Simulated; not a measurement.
## 1 ML Co on Ir(111), hcp site, 2 substrate layers: parallel and opposed starts

A self-consistent run ends on one state, which hangs on the start. Several orders of 1 ML Co on Ir(111), hcp site, 2 substrate layers are therefore started and their energies compared.

Method: PBEsol; plane-wave spin-polarised DFT, collinear, PAW, self-consistent single point; PAW set soft_1.

## 1. The starting structure

The cell holds 3 atoms: 2 Ir and 1 Co. Its edges and angles: a = 2.709 Å, b = 2.709 Å, c = 18.295 Å, α = 90.0°, β = 90.0°, γ = 120.0°. pseudomorphic film on a typed substrate lattice, hard-sphere layer spacings, unrelaxed, 14 A of vacuum. Vacuum lies along c.

## 2. Run 1 (ferro +)

The first start has every moment pointing the same way.

input.yaml reads:

```yaml
crystal:
  lattice:
    - [2.709068, 0.0, 0.0]
    - [-1.354534, 2.346121, 0.0]
    - [0.0, 0.0, 18.29455]
  atoms:
    - { symbol: Ir, position: [0.0, 0.0, 0.382628] }
    - { symbol: Ir, position: [0.666667, 0.333333, 0.503535] }
    - { symbol: Co, position: [0.0, 0.0, 0.617372], spin: 2.0 }
magnetization:
  spin_polarized: true
kpoints:
  mp_grid: { grid: [16, 16, 1] }
hamiltonian:
  xc: pbesol
  pseudopotentials: { kind: paw, paw: { folder: soft_1 }, xc_functional: pbe }
scf:
  occupations: { method: fermi_dirac, width: 0.05 }
  lower_state_search: "off"
checkpoint:
  write: ground.run
  compress: false
  write_wavefunctions: false
  write_every: 100000
output:
  write_density: true
  write_potential: true
  elf: true
  volumetric_format: npy
```

Command:

```console
> dft run input.yaml --threads 4 --pin off --max-ram 8192MiB --backend cpu --events-out ev --progress --plain --runs-dir out
```

Numbers of over 12 decimals in the logs are rounded to 6 here.

The program printed:

```text
Warning: the atoms were moved onto the symmetric positions of the space group found under crystal.symmetry.tolerance 1.0e-5 (fractional; no operation is sought that the atoms, as they stand in a round, miss by more than twice it, and no atom is moved by as much as it), and the run uses the moved positions. Before a round's move an operation carried an atom to 1.81e-6 Å from where it should land, the largest such dist [...]
Engine: dft, aarch64-unknown-linux-gnu
Pseudopotentials: kind: paw
Pseudopotential: Ir, paw, valence charge 17, recommended cutoff 420 eV (normal), soft_1/Ir.paw
Pseudopotential: Co, paw, valence charge 17, recommended cutoff 420 eV (normal), soft_1/Co.paw
Functional definition: PBEsol
  exchange = pbesol_x
  correlation = pbesol_c
Crystal: 3 atoms, lattice volume = 116.277 Å³
Basis set: ecut = 420 eV, 2311 PW (Γ)
Bands: 32, of which v1, the nominal top of the filled ones, is band 26 counted from 1 (25 counted from 0)
Symmetry: 6 space group operations
Space group: P3m1 (ITA 156), of the structure as read, at distance tolerance 4.9e-5 Å
Magnetic group: BNS 156.49 (UNI 1279), of the structure as read, at distance tolerance 4.9e-5 Å
k-points: 30 of 256 (time reversal used)
Non-local potential: Ir, projectors of the file, l = 0: 3, l = 1: 2, l = 2: 2, l = 3: 1
Non-local potential: Co, projectors of the file, l = 0: 3, l = 1: 2, l = 2: 3, l = 3: 1
PAW form: soft (Blöchl's): semilocal exchange-correlation on the pseudo side does not see the compensation charge
PAW frozen core: Ir, regenerated for the run's functional, and the local potential with it (the file was generated under x = pbe(κ = 0.804, μ = 0.219515), c = pbe(β = 0.066725))
PAW frozen core: Co, regenerated for the run's functional, and the local potential with it (the file was generated under x = pbe(κ = 0.804, μ = 0.219515), c = pbe(β = 0.066725))
PAW one-centre angular grid: Ir, 590 points (default); XC on 64 Gauss nodes
PAW one-centre angular grid: Co, 590 points (default); XC on 64 Gauss nodes
Initial density: superposition of atomic densities (neutral atoms: chi_scale 0, normalization atom)
Starting moments: Σ|m| = 2 μB on 1 of 3 sites
Initial wavefunctions: pseudopotential atomic-orbital guess
Functional: x = pbesol(κ = 0.804, μ = 0.123457), c = pbesol(β = 0.046)
SCF iter   1: F=—  HF=-28692.872391 eV  |F-HF|=—  |Δ(HF+E_count)|=         —  Δρ=1.19e-1 (↑3.15e-2 ↓1.19e-1)  dr2=6.67e1  dr2_m=2.40e0  M=0.973 μB ∫|m|=1.017 μB  β_m=0.30  ethr=3.10e-3  ⟨swp⟩=9.3  Hψ=9950  notcnv=0
preconditioner: auto → LDOS  [metal: Δε(μ)=0.010 eV  Ē_g=6.689 eV  σ=0.050 eV  W_gap=0.05  n_scr=12 (ndim 8)  ℏωp=17.9 eV  f_vac=0.564  D(μ)=5.31/eV (n_scr^D=58)]
spin=Collinear: LDOS preconditioning applied to the charge; magnetization (m = ρ↑ − ρ↓) channel mixes plain (no charge-response kernel on spin).
SCF iter   2: F=—  HF=-28692.379246 eV  |F-HF|=—  |Δ(HF+E_count)|=   4.93e-1  Δρ=9.74e-2 (↑3.50e-2 ↓9.74e-2)  dr2=6.01e1  dr2_m=1.15e0  M=0.937 μB ∫|m|=1.003 μB  β_m=0.30  ethr=3.10e-3  ⟨swp⟩=2.9  Hψ=3081  notcnv=0  defer=30
SCF iter   3: F=—  HF=-28691.548119 eV  |F-HF|=—  |Δ(HF+E_count)|=   8.31e-1  Δρ=2.57e-2 (↑2.57e-2 ↓2.27e-2)  dr2=1.16e1  dr2_m=1.20e-2  M=1.372 μB ∫|m|=1.470 μB  β_m=1.00  ethr=3.10e-3  ⟨swp⟩=3.5  Hψ=3597  notcnv=0  defer=30
SCF iter   4: F=—  HF=-28691.379815 eV  |F-HF|=—  |Δ(HF+E_count)|=   1.68e-1  Δρ=2.55e-2 (↑2.55e-2 ↓9.44e-3)  dr2=3.09e0  dr2_m=1.15e-1  M=1.593 μB ∫|m|=1.727 μB  β_m=1.00  ethr=3.10e-3  ⟨swp⟩=2.7  Hψ=3445  notcnv=0  defer=32
SCF iter   5: F=—  HF=-28691.379775 eV  |F-HF|=—  |Δ(HF+E_count)|=   3.98e-5  Δρ=3.01e-2 (↑1.10e-2 ↓3.01e-2)  dr2=2.04e0  dr2_m=3.96e-1  M=2.019 μB ∫|m|=2.154 μB  β_m=1.00  ethr=3.10e-3  ⟨swp⟩=2.0  Hψ=2234  notcnv=0  defer=32
SCF iter   6: F=—  HF=-28691.324996 eV  |F-HF|=—  |Δ(HF+E_count)|=   5.48e-2  Δρ=4.72e-3 (↑1.81e-3 ↓4.72e-3)  dr2=5.79e-2  dr2_m=7.24e-3  M=1.980 μB ∫|m|=2.132 μB  β_m=0.30  ethr=3.10e-3  ⟨swp⟩=2.1  Hψ=2573  notcnv=0  defer=25
SCF iter   7: F=—  HF=-28691.400104 eV  |F-HF|=—  |Δ(HF+E_count)|=   7.51e-2  Δρ=4.48e-3 (↑1.59e-3 ↓4.48e-3)  dr2=1.19e-1  dr2_m=6.54e-3  M=2.067 μB ∫|m|=2.226 μB  β_m=1.00  ethr=1.14e-4  ⟨swp⟩=2.2  Hψ=3069  notcnv=0  defer=25
SCF iter   8: F=—  HF=-28691.430483 eV  |F-HF|=—  |Δ(HF+E_count)|=   3.04e-2  Δρ=2.50e-3 (↑9.65e-4 ↓2.50e-3)  dr2=4.87e-2  dr2_m=1.28e-3  M=2.094 μB ∫|m|=2.264 μB  β_m=1.00  ethr=1.14e-4  ⟨swp⟩=2.0  Hψ=2075  notcnv=0  defer=25
SCF iter   9: F=—  HF=-28691.453816 eV  |F-HF|=—  |Δ(HF+E_count)|=   2.33e-2  Δρ=4.77e-4 (↑4.12e-4 ↓4.77e-4)  dr2=2.03e-3  dr2_m=7.25e-5  M=2.092 μB ∫|m|=2.271 μB  β_m=0.30  ethr=9.55e-5  ⟨swp⟩=2.4  Hψ=2204  notcnv=0  defer=25
Mixer restart at iter 9: flushing history
spin-set hold released at iteration 9 (site moments contracting): the magnetisation degrees of freedom join the quasi-Newton model from the next iteration; the mixer history was flushed
SCF iter  10: F=—  HF=-28691.470200 eV  |F-HF|=—  |Δ(HF+E_count)|=   1.64e-2  Δρ=1.82e-3 (↑1.06e-3 ↓1.82e-3)  dr2=3.65e-3  dr2_m=2.11e-3  M=2.116 μB ∫|m|=2.305 μB  β_m=0.65  ethr=3.98e-6  ⟨swp⟩=2.0  Hψ=3584  notcnv=0  defer=25
SCF iter  11: F=—  HF=-28691.486145 eV  |F-HF|=—  |Δ(HF+E_count)|=   1.59e-2  Δρ=4.31e-3 (↑1.29e-3 ↓4.31e-3)  dr2=4.19e-2  dr2_m=7.84e-3  M=2.156 μB ∫|m|=2.356 μB  β_m=0.82  ethr=3.98e-6  ⟨swp⟩=2.0  Hψ=3554  notcnv=0  defer=25
SCF iter  12: F=—  HF=-28691.489685 eV  |F-HF|=—  |Δ(HF+E_count)|=   3.54e-3  Δρ=1.51e-3 (↑1.51e-3 ↓1.46e-3)  dr2=9.38e-3  dr2_m=1.79e-4  M=2.146 μB ∫|m|=2.354 μB  β_m=0.71  ethr=3.98e-6  ⟨swp⟩=2.6  Hψ=4013  notcnv=0  defer=25
SCF iter  13: F=—  HF=-28691.489579 eV  |F-HF|=—  |Δ(HF+E_count)|=   1.05e-4  Δρ=2.02e-3 (↑2.89e-4 ↓2.02e-3)  dr2=8.15e-3  dr2_m=8.81e-4  M=2.164 μB ∫|m|=2.380 μB  β_m=0.59  ethr=3.98e-6  ⟨swp⟩=2.7  Hψ=4129  notcnv=0  defer=24
SCF iter  14: F=—  HF=-28691.489511 eV  |F-HF|=—  |Δ(HF+E_count)|=   6.87e-5  Δρ=8.19e-4 (↑2.14e-4 ↓8.19e-4)  dr2=1.47e-3  dr2_m=2.41e-4  M=2.159 μB ∫|m|=2.379 μB  β_m=0.58  ethr=3.98e-6  ⟨swp⟩=1.9  Hψ=2460  notcnv=0  defer=24
SCF iter  15: F=—  HF=-28691.489525 eV  |F-HF|=—  |Δ(HF+E_count)|=   1.41e-5  Δρ=3.07e-4 (↑6.71e-5 ↓3.07e-4)  dr2=1.30e-4  dr2_m=2.46e-5  M=2.156 μB ∫|m|=2.379 μB  β_m=0.59  ethr=2.88e-6  ⟨swp⟩=1.8  Hψ=2089  notcnv=0  defer=24
SCF iter  16: F=—  HF=-28691.489536 eV  |F-HF|=—  |Δ(HF+E_count)|=   1.14e-5  Δρ=3.36e-5 (↑3.00e-5 ↓3.36e-5)  dr2=6.12e-6  dr2_m=7.34e-7  M=2.155 μB ∫|m|=2.379 μB  β_m=0.58  ethr=2.55e-7  ⟨swp⟩=2.3  Hψ=2805  notcnv=0  defer=24
SCF iter  17: F=—  HF=-28691.489539 eV  |F-HF|=—  |Δ(HF+E_count)|=   2.57e-6  Δρ=3.68e-5 (↑3.39e-5 ↓3.68e-5)  dr2=1.14e-5  dr2_m=2.09e-7  M=2.154 μB ∫|m|=2.380 μB  β_m=0.58  ethr=1.20e-8  ⟨swp⟩=2.3  Hψ=3135  notcnv=0  defer=24
SCF iter  18: F=—  HF=-28691.489539 eV  |F-HF|=—  |Δ(HF+E_count)|=   1.53e-7  Δρ=1.54e-5 (↑1.54e-5 ↓1.26e-5)  dr2=1.76e-6  dr2_m=2.56e-8  M=2.154 μB ∫|m|=2.380 μB  β_m=0.65  ethr=1.20e-8  ⟨swp⟩=1.4  Hψ=1971  notcnv=0  defer=24
SCF iter  19: F=-28691.489539 eV  HF=-28691.489539 eV  |F-HF|=2.94e-9  |Δ(HF+E_count)|=   2.65e-7  Δρ=4.38e-6 (↑3.01e-6 ↓4.38e-6)  dr2=2.70e-8  dr2_m=1.27e-8  M=2.154 μB ∫|m|=2.380 μB  ethr=1.96e-10  ⟨swp⟩=7.0  Hψ=6917  notcnv=0
SCF 1 converged in 19 iterations: F = -28691.489539 eV  dr2 = 2.70e-8
  greatest PAW one-centre occupation: 1.002 electrons in one spin orbital (limit 2), on the Co atom at site 2 (counted from 0), in its partial waves of l = 1
WARN: The output density's exchange-correlation potential varies sharply where the density is thin. Do not read a vacuum level from v_tot or v_xc, or from such a field of the output density. On a cell that repeats whose density bears no net charge and no dipole along the vacuum's axis use v_es (v_loc + v_h of the components); under efield.dipole_correction with no amplitude use v_es + v_field, which holds any externa [...]
SCF converged after 19 iterations
Magnetization: 2.1542 μB (26.5771 up, 24.4229 down)
Absolute magnetization: 2.3845 μB (∫|ρ↑−ρ↓|, with the PAW one-centre terms)
Spin contamination: 0.1724 ħ² per cell (⟨S²⟩ above its minimum at these occupations)
Per-site moments (μB) at R_I (Å): [(0.0073107, 1.117489), (0.273817, 1.074367), (1.909952, 1.074367)]
Free energy (F): -28691.489539 eV
Harris-Foulkes:  -28691.489539 eV  (|F-HF|=2.94e-9)
Internal energy: -28691.456638 eV  (E = F + TS)
E sigma→0 (E₀):  -28691.473088 eV
Entropy (-TS):   -0.032902 eV (-10.967 meV/atom)
Fermi energy:    4.502256 eV
--- Per-component energies (eV) ---
  E_band       = -1357.637601
  E_kinetic    = 1364.404434
  E_local      = -54466.006929  (includes V_loc(G=0)·N_el)
  E_nonlocal   = 824.079200
  E_hartree    = 26332.631626
  E_xc         = -544.746037
  E_vxc        = -624.495599  (∫ρ·V_xc dr)
  E_paw        = -19799.801511  (= ΣΔE_a)
  E_vpaw       = -1120.915466  (= ΣTr[D̂ρ^β])
  E_aug_tail   = 0.000675  (compensation charges beyond the density's cutoff)
  E_ewald      = 17597.262789
  E_core_change = 0.719116  (= ΣΔE_core)
  E_smearing   = -0.032902  (= −TS)
  E_closure    = 0.000000  (closes the sum)
  Σ components = -28691.489539   (vs F -28691.489539, Δ=0.00e0)
--- Band table (eV; the first three rows and the last of 60) ---
  k-point 0 ↑: bands = [... 22 lower, 2.0502, 2.6447, 2.6447, 3.3977, 3.7732, 3.7732, 4.8747, 4.9512, ... 2 higher]
  k-point 1 ↑: bands = [... 22 lower, 2.0988, 2.5774, 2.6297, 3.1695, 3.7408, 3.8600, 4.3811, 4.9598, ... 2 higher]
  k-point 2 ↑: bands = [... 22 lower, 2.2696, 2.3806, 2.6119, 2.8004, 3.6620, 3.6728, 4.7533, 4.9744, ... 2 higher]
  k-point 29 ↓: bands = [... 22 lower, 3.6497, 4.5306, 4.7281, 4.9797, 5.3176, 9.0286, 10.1287, 10.5940, ... 2 higher]
```

Wall time 14 s (4 threads of Arm Neoverse V1, shared host); peak memory 0.54 GiB; 51 s of CPU time.

In the SCF lines HF is the Harris–Foulkes energy and dr2 the Hartree energy of the density residual, in eV; the loop may stop once dr2 is under the threshold and the program's other checks hold. Hψ counts applications of the Hamiltonian.

Site moment by atom:

| atom | site moment (μB) |
| --- | --- |
| Ir1 | 0.01 |
| Ir2 | 0.27 |
| Co3 | 1.91 |

The run ends ferromagnetic, with moments up to 1.91 μB.

Spin density in the ca plane at fractional y = 0.000, with atoms of Ir and Co within 0.2 Å of it.

Ten even steps from '0' (0.0 e/Å³) to '9' (5.2 e/Å³), each cell a mean:
```
00000000000000000000000000251000000000000000
00000000000000000000000000010000000000000000
00000000000000000000000000000000000000000000
00000000000000000000000000000000000000000000
00000000000000000000000000000000000000000000
00000000000000000000000000000000000000000000
00000000000000000000000000131000000000000000
00000000000000000000000000493000000000000000
```
Columns run along c (18.3 Å), rows up along a (2.7 Å). Atoms in or near the plane, at fractional coordinates: Ir at (0.38, 0.00), Co at (0.62, 0.00).

Valence density in the ca plane at fractional y = 0.000, with atoms of Ir and Co within 0.2 Å of it. It is the smooth field of the valence electrons, not physical close to the nuclei.

Values in e/Å³, 5 rows by 16 columns, each cell a mean:
```
 0  0  0  0  0  2  5  0  0  7  5  0  0  0  0  0
 0  0  0  0  0  1  1  1  1  1  0  0  0  0  0  0
 0  0  0  0  0  0  0  1  1  0  0  0  0  0  0  0
 0  0  0  0  0  1  2  1  1  1  1  0  0  0  0  0
 0  0  0  0  0  3  6  0  0 12  9  0  0  0  0  0
```
Columns run along c (18.3 Å), rows up along a (2.7 Å). Atoms in or near the plane, at fractional coordinates: Ir at (0.38, 0.00), Co at (0.62, 0.00).

ELF in the ca plane at fractional y = 0.000, with atoms of Ir and Co within 0.2 Å of it. It is the smooth field of the valence electrons, not physical close to the nuclei.

Ten even steps from '0' (0.00) to '9' (0.73), each cell a mean:
```
00000000000012477774333432685211000000000000
00000000000012357754334442343111000000000000
00000000000012345444345443222222100000000000
00000000000013444433356434334432100000000000
00000000000012344433355433223332100000000000
00000000000012346644334442232221000000000000
00000000000012367764333432564211000000000000
00000000000012476674334433796210000000000000
```
Columns run along c (18.3 Å), rows up along a (2.7 Å). Atoms in or near the plane, at fractional coordinates: Ir at (0.38, 0.00), Co at (0.62, 0.00).

## 3. Start 2: antiferro q=(0,1/2,0) +−

Wavevectors q are in fractions of the reciprocal vectors of the first cell as typed.

Now an order with opposed moments, at the same cutoff and smearing.

This order needs a doubled cell of 6 atoms.

input.yaml, the sections that differ from step 2:

```yaml
crystal:
  lattice:
    - [2.709068, 0.0, 0.0]
    - [-2.709068, 4.692242, 0.0]
    - [0.0, 0.0, 18.29455]
  atoms:
    - { symbol: Ir, position: [0.0, 0.0, 0.382628] }
    - { symbol: Ir, position: [0.0, 0.5, 0.382628] }
    - { symbol: Ir, position: [0.666667, 0.1666665, 0.503535] }
    - { symbol: Ir, position: [0.666667, 0.6666665, 0.503535] }
    - { symbol: Co, position: [0.0, 0.0, 0.617372], spin: 2.0 }
    - { symbol: Co, position: [0.0, 0.5, 0.617372], spin: -2.0 }
kpoints:
  mp_grid: { grid: [16, 8, 1] }
# magnetization, hamiltonian, scf, checkpoint: as in step 2
# output: removed
```

The program printed:

```text
[...]
Crystal: 6 atoms, lattice volume = 232.553 Å³
Basis set: ecut = 420 eV, 4555 PW (Γ)
Bands: 64, of which v1, the nominal top of the filled ones, is band 51 counted from 1 (50 counted from 0)
Symmetry: 2 space group operations
[...]
k-points: 41 of 128 (time reversal used)
[...]
Starting moments: Σ|m| = 4 μB on 2 of 6 sites
Starting magnetic order: antiferromagnet; a translation exchanges its spin sublattices: spin-degenerate at every k-point
[...]
SCF iter   1: F=—  HF=-57385.742273 eV  |F-HF|=—  |Δ(HF+E_count)|=         —  Δρ=9.31e-2 (↑9.31e-2 ↓9.31e-2)  dr2=1.50e2  dr2_m=5.80e0  M=0.000 μB ∫|m|=1.474 μB  β_m=0.30  ethr=3.10e-3  ⟨swp⟩=8.5  Hψ=12157  notcnv=0  defer=21
[...]
SCF iter  26: F=-57382.602279 eV  HF=-57382.602279 eV  |F-HF|=5.09e-10  |Δ(HF+E_count)|=   2.31e-8  Δρ=1.54e-6 (↑1.54e-6 ↓1.54e-6)  dr2=1.12e-8  dr2_m=1.81e-9  M=0.000 μB ∫|m|=3.955 μB  ethr=9.80e-11  ⟨swp⟩=1.5  Hψ=6368  notcnv=0
SCF 1 converged in 26 iterations: F = -57382.602279 eV  dr2 = 1.12e-8
[...]
SCF converged after 26 iterations
Magnetization: 0.0000 μB (51.0000 up, 51.0000 down)
Absolute magnetization: 3.9605 μB (∫|ρ↑−ρ↓|, with the PAW one-centre terms)
[...]
Per-site moments (μB) at R_I (Å): [(0.023636, 1.117489), (-0.023636, 1.117489), (0.062687, 1.074367), (-0.062687, 1.074367), (1.707935, 1.074367), (-1.707935, 1.074367)]
Free energy (F): -57382.602279 eV
[...]
Internal energy: -57382.505209 eV  (E = F + TS)
E sigma→0 (E₀):  -57382.553744 eV
Entropy (-TS):   -0.097070 eV (-16.178 meV/atom)
Fermi energy:    4.540816 eV
[...]
```

Wall time 30 s (4 threads); peak memory 1 GiB.

Site moment by atom:

| atom | site moment (μB) |
| --- | --- |
| Ir1 | 0.02 |
| Ir2 | -0.02 |
| Ir3 | 0.06 |
| Ir4 | -0.06 |
| Co5 | 1.71 |
| Co6 | -1.71 |

The run ends antiferromagnetic, with moments up to 1.71 μB, 62.8 meV an atom above the first run in free energy.

## 4. The states side by side

Lowest of the starts tried; no proof of the ground state. Ranking, by row:

| typed order | final state | order kept | energy over the lowest (meV an atom) | energy (meV a magnetic atom) | largest moment (μB) | net moment (μB a cell) | atoms |
| --- | --- | --- | --- | --- | --- | --- | --- |
| ferro + | ferromagnetic | yes | 0 | 0 | 1.91 | 2.154 | 3 |
| antiferro q=(0,1/2,0) +- | antiferromagnetic | yes | 62.8 | 188.4 | 1.708 | 0 | 6 |

## 5. Outcome

| Item | Value |
| --- | --- |
| lowest state found | ferromagnetic (typed ferro +) |
| largest site moment in that state | 1.91 μB |
| net moment a cell in that state | 2.15 μB |
| next state | antiferromagnetic, 188 meV a magnetic atom higher |

In words: Of the runs that finished, the ferromagnetic state from the start «ferro +» lies lowest, with moments up to 1.91 μB, 188 meV a magnetic atom below the next, an antiferromagnetic state. The moment on Co3 and its copies runs from 1.71 to 1.91 μB over the orders, a modest change.

To bear in mind: Only free energies at a smearing of 0.05 eV are compared; with states at the Fermi level the differences shift at zero width. Only the starts of this study were tried, which is no proof of the ground state: further patterns and wavevectors are not in the ranking. The program's own search for lower states was off in the run that this rests on.

[Logs and program files are shortened in this print: banners, set-up blocks, solver, clock and traceback lines can be left out without a mark of their own.]

[Logs are printed without paths, hosts, clocks, repeated set-up lines and the standing remarks that a program may print on its own settings, such as how far it seeks lower states.]

[Hosts, paths, dates, database ids (printed as entryN), source tags and the programs' standing remarks are cut or masked in the printed files.]

[Where a cell is said to come from a database of computed structures, the database is the Materials Project.]
